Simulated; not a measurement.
# 1T-PdS2 monolayer in a perpendicular field, part 4 of 4

Wanted: the out-of-plane response of the 1T-PdS2 monolayer. A positive field points along +c.

Plane-wave DFT, LDA, built-in PAW (the session's first sound run).

So far. Step 13 (With spin-orbit coupling, k-mesh 12×12×1): The gap is 1.26 eV, with the valence edge 6.24 eV and the conduction edge 4.97 eV under the upper vacuum level. Step 14 (With spin-orbit coupling, k-mesh 12×12×1, field 0.2 V/Å): The dipole is 0.0520 e·Å, and the gap 1.263 eV.

## (15) Varying the input

This step: plane-wave DFT, LDA, built-in PAW, but for the change named below.

A run with a changed input: it repeats the earlier run at 0.1 V/Å with magnetization to spin_polarized: true, scf.mixing.algorithm to msr1 and scf.mixing.beta to 0.05.

input.yaml reads:

```yaml
crystal:
  lattice:
    - [3.4775016045, 0.0, 0.0]
    - [-1.7387508023, 3.0116047312, 0.0]
    - [0.0, 0.0, 20.4475837822]
  atoms:
    - { symbol: S, position: [0.6666666667, 0.3333333333, 0.4401498043], spin: 0.2 }
    - { symbol: Pd, position: [0.0, 0.0, 0.5], spin: 0.2 }
    - { symbol: S, position: [0.3333333333, 0.6666666667, 0.5598501957], spin: 0.2 }
kpoints:
  mp_grid: { grid: [18, 18, 1] }
  band_path:
    path: [[0, 0, 0], [0.5, 0, 0], [0.33333333, 0.33333333, 0], [0, 0, 0]]
    npoints: 16
hamiltonian:
  xc: lda
scf:
  occupations: { method: fermi_dirac, width: 0.02585 }
  convergence: { dr2_threshold: 1.0e-10 }
  mixing: { algorithm: msr1, beta: 0.05 }
efield:
  axis: 3
  dipole_correction: true
  ramp_position: 0.9389
  ramp_width: 0.1223
  amplitude: 0.1
output:
  write_potential: true
  write_density: true
  volumetric_format: npy
magnetization:
  spin_polarized: true
```

Command:

```
dft run input.yaml --threads 2 --pin off --max-ram 3072MiB --backend cpu --events-out ev --progress --plain --runs-dir out
```

Numbers of over 12 decimals in the logs are rounded to 6 here.

What it wrote:

```text
[...]
Crystal: 3 atoms, lattice volume = 214.145 Å³
Basis set: ecut = 420 eV, 4191 PW (Γ)
Bands: 20, of which v1, the nominal top of the filled ones, is band 15 counted from 1 (14 counted from 0)
Symmetry: 6 space group operations
k-points: 37 of 324 (time reversal used)
[...]
Starting moments: Σ|m| = 0.6 μB on 3 of 3 sites
[...]
SCF iter   1: F=—  HF=-8589.839457 eV  |F-HF|=—  |Δ(HF+E_count)|=         —  Δρ=5.46e-2 (↑5.46e-2 ↓4.96e-2)  dr2=3.31e1  dr2_m=4.55e-2  M=0.000 μB ∫|m|=0.033 μB  β_m=0.05  ethr=3.10e-3  p=0.026 e·Å  D=2.19e-2 V/Å  ΔV_dip=-0.45 eV  dr2_dipole=1.02e-7  V_vac-E_F(+/−)=4.32/3.04 eV  ⟨swp⟩=10.2  Hψ=10026  notcnv=0
[...]
SCF iter  15: F=—  HF=-8584.255133 eV  |F-HF|=—  |Δ(HF+E_count)|=   5.56e-4  Δρ=2.33e-3 (↑2.33e-3 ↓2.33e-3)  dr2=6.43e-8  dr2_m=1.07e-2  M=0.000 μB ∫|m|=0.016 μB  β_m=0.05  ethr=2.77e-10  p=0.026 e·Å  D=2.21e-2 V/Å  ΔV_dip=-0.45 eV  dr2_dipole=5.97e-10  V_vac-E_F(+/−)=6.46/5.18 eV  ⟨swp⟩=3.0  Hψ=3266  notcnv=0  defer=66
[...]
spin-set hold released at iteration 15 (site moments' squared step at or under half its running peak, from the soft ceiling on): the magnetisation degrees of freedom join the quasi-Newton model from the next iteration; the mixer history was flushed
SCF iter  16: F=—  HF=-8584.255636 eV  |F-HF|=—  |Δ(HF+E_count)|=   5.02e-4  Δρ=2.22e-3 (↑2.22e-3 ↓2.22e-3)  dr2=5.39e-8  dr2_m=9.65e-3  M=0.000 μB ∫|m|=0.016 μB  β_m=0.53  ethr=2.14e-10  p=0.026 e·Å  D=2.21e-2 V/Å  ΔV_dip=-0.45 eV  dr2_dipole=3.54e-10  V_vac-E_F(+/−)=6.46/5.18 eV  ⟨swp⟩=3.0  Hψ=3304  notcnv=0  defer=66
[...]
SCF iter  25: F=-8584.260391 eV  HF=-8584.260391 eV  |F-HF|=3.46e-11  |Δ(HF+E_count)|=  7.28e-12  Δρ=1.02e-8 (↑1.02e-8 ↓6.93e-9)  dr2=1.18e-13  dr2_m=1.20e-13  M=0.000 μB ∫|m|=0.000 μB  ethr=1.00e-12  p=0.026 e·Å  D=2.21e-2 V/Å  ΔV_dip=-0.45 eV  dr2_dipole=1.07e-15  V_vac-E_F(+/−)=6.46/5.18 eV  ⟨swp⟩=1.0  Hψ=3190  notcnv=0
SCF 1 converged in 25 iterations: F = -8584.260391 eV  dr2 = 1.18e-13
[...]
WARN: the starting moments were not kept: the SCF closed with an absolute magnetisation of 2.6e-7 μB, where they sum to 0.6 μB in size (3 sites). That is at most 0.1 of that sum. Measured as dr2_m measures the in/out step, that magnetisation stands 1.2e-14 eV from none, at or under the dr2_threshold of 1.0e-10 eV: it is no larger than a step whose dr2_m would equal this threshold. The system may hold no moment; this  [...]
[...]
SCF converged after 25 iterations
Magnetization: 0.0000 μB (15.0000 up, 15.0000 down)
Absolute magnetization: 0.0000 μB (∫|ρ↑−ρ↓|, with the PAW one-centre terms)
[...]
Per-site moments (μB) at R_I (Å): [(3.806929224097505e-9, 0.969917), (-7.839260506974394e-8, 0.969917), (3.272197293285168e-8, 0.969917)]
Free energy (F): -8584.260391 eV
[...]
Internal energy: -8584.260391 eV  (E = F + TS)
E sigma→0 (E₀):  -8584.260391 eV
Fermi energy:    -1.903982 eV
Dipole field:    D = 0.022072 V/Å  (p = 0.026121 e·Å, saw-weighted, corrected)
Work function:   not extracted (applied field tilts the vacuum); planar V_es + V_field profile in the machine report
[...]
--- Band table (eV; the first three rows and the last of 74) ---
  k-point 0 ↑: bands = [... 11 lower, -3.5183, -3.2113, -2.5336, -2.5336, 0.2138, 0.2138, 3.0527, 3.4099, ... 1 higher]
  k-point 1 ↑: bands = [... 11 lower, -3.6003, -3.1476, -2.5817, -2.5343, 0.0143, 0.1646, 3.1240, 3.5171, ... 1 higher]
  k-point 2 ↑: bands = [... 11 lower, -3.8308, -2.9811, -2.6888, -2.5538, -0.4620, 0.0452, 3.3129, 3.7402, ... 1 higher]
  k-point 36 ↓: bands = [... 11 lower, -5.3524, -4.8127, -3.6421, -3.6347, -0.9376, -0.9339, 5.1981, 6.3724, ... 1 higher]
```

Wall time 20 s (2 threads of Intel Xeon 6975P-C (Granite Rapids), shared host); peak memory 0.71 GiB.

Numbers from this step:

```
gap on the k-mesh                 : 1.236 eV
dipole along the normal           : 0.02612 e·Å
gap along the path                : 1.242 eV
gap, the smaller of path and mesh : 1.236 eV
```

Deep bands are left out, so band numbers here count from the lowest band kept and differ from the log's. The electronic bands at the labelled points (eV, zero at the Fermi level of the run, which the smearing sets inside the gap; # counts the bands kept):

```
  point  up #7  up #8  up #9  up #10  down #7  down #8  down #9  down #10
      Γ  -1.31  -0.63  -0.63    2.12    -1.31    -0.63    -0.63      2.12
halfway  -1.34  -1.04  -0.88    0.61    -1.34    -1.04    -0.88      0.61
      M  -2.47  -2.44  -2.03    1.61    -2.47    -2.44    -2.03      1.61
halfway  -3.13  -1.87  -1.69    1.12    -3.13    -1.87    -1.69      1.12
      K  -2.91  -1.74  -1.73    0.97    -2.91    -1.74    -1.73      0.97
halfway  -1.55  -1.46  -0.70    0.97    -1.55    -1.46    -0.70      0.97
      Γ  -1.31  -0.63  -0.63    2.12    -1.31    -0.63    -0.63      2.12
```

```
                     quantity  this run  earlier run  difference
dipole along the normal (e·Å)   0.02612      0.02612      7.1e-7
      gap along the path (eV)     1.242        1.242      1.4e-5
       gap on the k-mesh (eV)     1.236        1.236     -8.4e-7
```

Nothing in the table moves by 0.01 in its unit (for the dipole 0.5 % and 5e-5 e·Å). The run took 25 SCF cycles against 12.

No band crosses the Fermi level on this path.

## (16) The same run with other settings

This step: plane-wave DFT, LDA, built-in PAW.

An input spoilt on purpose, to show how the run answers: it repeats the earlier run at 0.1 V/Å with crystal.lattice to [[6.57152554, 0.0, 0.0], [-3.28576277, 5.69110806, 0.0], [0.0, 0.0, 38.64033276]], and scf.max_iter set to 75.

The cell differs from the one that the last finished run ended in (a 3.478 → 6.572 Å, b 3.478 → 6.572 Å, c 20.448 → 38.640 Å).

input.yaml, the sections that differ from step 15:

```yaml
crystal:
  lattice:
    - [6.57152554, 0.0, 0.0]
    - [-3.28576277, 5.69110806, 0.0]
    - [0.0, 0.0, 38.64033276]
  atoms:
    - { symbol: S, position: [0.6666666667, 0.3333333333, 0.4401498043] }
    - { symbol: Pd, position: [0.0, 0.0, 0.5] }
    - { symbol: S, position: [0.3333333333, 0.6666666667, 0.5598501957] }
scf:
  occupations: { method: fermi_dirac, width: 0.02585 }
  convergence: { dr2_threshold: 1.0e-10 }
  max_iter: 75
# kpoints, hamiltonian, efield, output: as in step 15
# magnetization: removed
```

What it wrote:

```text
[...]
Crystal: 3 atoms, lattice volume = 1445.120 Å³
Basis set: ecut = 420 eV, 27993 PW (Γ)
Bands: 19, of which v1, the nominal top of the filled ones, is band 15 counted from 1 (14 counted from 0)
Symmetry: 6 space group operations
k-points: 37 of 324 (time reversal used)
[...]
SCF iter   1: F=—  HF=-8571.489335 eV  |F-HF|=—  |Δ(HF+E_count)|=         —  Δρ=1.93e-2  dr2=4.46e1  ethr=1.77e-3  p=-0.000 e·Å  D=-2.17e-7 V/Å  ΔV_dip=0.00 eV  dr2_dipole=4.73e0  V_vac-E_F(+/−)=8.30/5.64 eV  ⟨swp⟩=10.9  Hψ=4699  notcnv=0
[...]
SCF iter  36: F=-8570.778225 eV  HF=-8570.778225 eV  |F-HF|=1.27e-11  |Δ(HF+E_count)|=  3.89e-10  Δρ=4.67e-8  dr2=3.48e-11  ethr=1.00e-12  p=0.112 e·Å  D=1.40e-2 V/Å  ΔV_dip=-0.54 eV  dr2_dipole=7.87e-13  V_vac-E_F(+/−)=8.26/6.14 eV  ⟨swp⟩=2.0  Hψ=1007  notcnv=0
the search or the solves at the SCF's close seem to have found levels that the self-consistency loop had missed (the run counts 1). By its estimate they hold under 1e-12 electrons; where the run keeps them, the occupations were computed again with them
SCF 1 converged in 36 iterations: F = -8570.778225 eV  dr2 = 3.48e-11
[...]
SCF converged after 36 iterations
Free energy (F): -8570.778225 eV
[...]
Internal energy: -8570.675073 eV  (E = F + TS)
E sigma→0 (E₀):  -8570.726649 eV
Entropy (-TS):   -0.103153 eV (-34.384 meV/atom)
Fermi energy:    -6.259988 eV
Dipole field:    D = 0.013973 V/Å  (p = 0.111595 e·Å, saw-weighted, corrected)
Work function:   not extracted (applied field tilts the vacuum); planar V_es + V_field profile in the machine report
[...]
--- Band table (eV; the first three rows and the last of 37) ---
  k-point 0: bands = [... 11 lower, -6.3738, -6.2860, -6.2860, -6.2806, -6.2090, -6.2090, -4.5914, -1.1993]
  k-point 1: bands = [... 11 lower, -6.3760, -6.2875, -6.2866, -6.2802, -6.2113, -6.2093, -4.5845, -1.1828]
  k-point 2: bands = [... 11 lower, -6.3823, -6.2921, -6.2886, -6.2795, -6.2177, -6.2101, -4.5645, -1.1346]
  k-point 36: bands = [... 11 lower, -6.4382, -6.3431, -6.3428, -6.3237, -6.2259, -6.2255, -4.3359, -0.9205]
```

The job ended after 74 s (2 threads; peak memory 1.9 GiB; 2.4 min of CPU time).

```
                               quantity  this run  earlier run  difference
          dipole along the normal (e·Å)    0.1116      0.02612       0.085
                gap along the path (eV)   0.04582        1.242        -1.2
smallest direct gap along the path (eV)   0.05159        1.413        -1.4
```

What moves beyond 0.01 in its unit (for the dipole 0.5 % and 5e-5 e·Å): dipole along the normal (+0.0855 e·Å), smallest direct gap along the path (-1.36 eV) and gap along the path (-1.2 eV).

The fault (a lattice typed in bohr) shows in the results, which are not taken further.

## (17) Summary of results

```
gap without field                             : 1.24 eV
ionisation energy, upper face                 : 6.48 eV
electron affinity, upper face                 : 5.24 eV
equivalent conductor thickness, atoms held    : 4.51 Å
equivalent conductor thickness, atoms relaxed : 4.51 Å
```

What this shows: The induced dipole equals that of a perfect conductor 4.51 Å thick, while the outer atoms lie 2.45 Å apart; an out-of-plane ε follows only once a thickness t is chosen, by 1 − 1/ε = 4.51 Å / t. The gap stays within 0.01 eV of 1.24 eV over the fields run, up to 0.35 V/Å in size. Semilocal functionals give gaps that are too small, and excitons are not included. The field series itself is without spin-orbit coupling.

[Logs are printed without paths, hosts, clocks, repeated set-up lines and the standing remarks that a program may print on its own settings, such as how far it seeks lower states.]

[Hosts, paths, dates, database ids (printed as entryN), source tags and the programs' standing remarks are cut or masked in the printed files.]

[Maps of the electrostatic potential energy from the program leave out the sawtooth potential of an applied field or a dipole correction, so their vacuum need not be flat; planar profiles and work functions include it.]
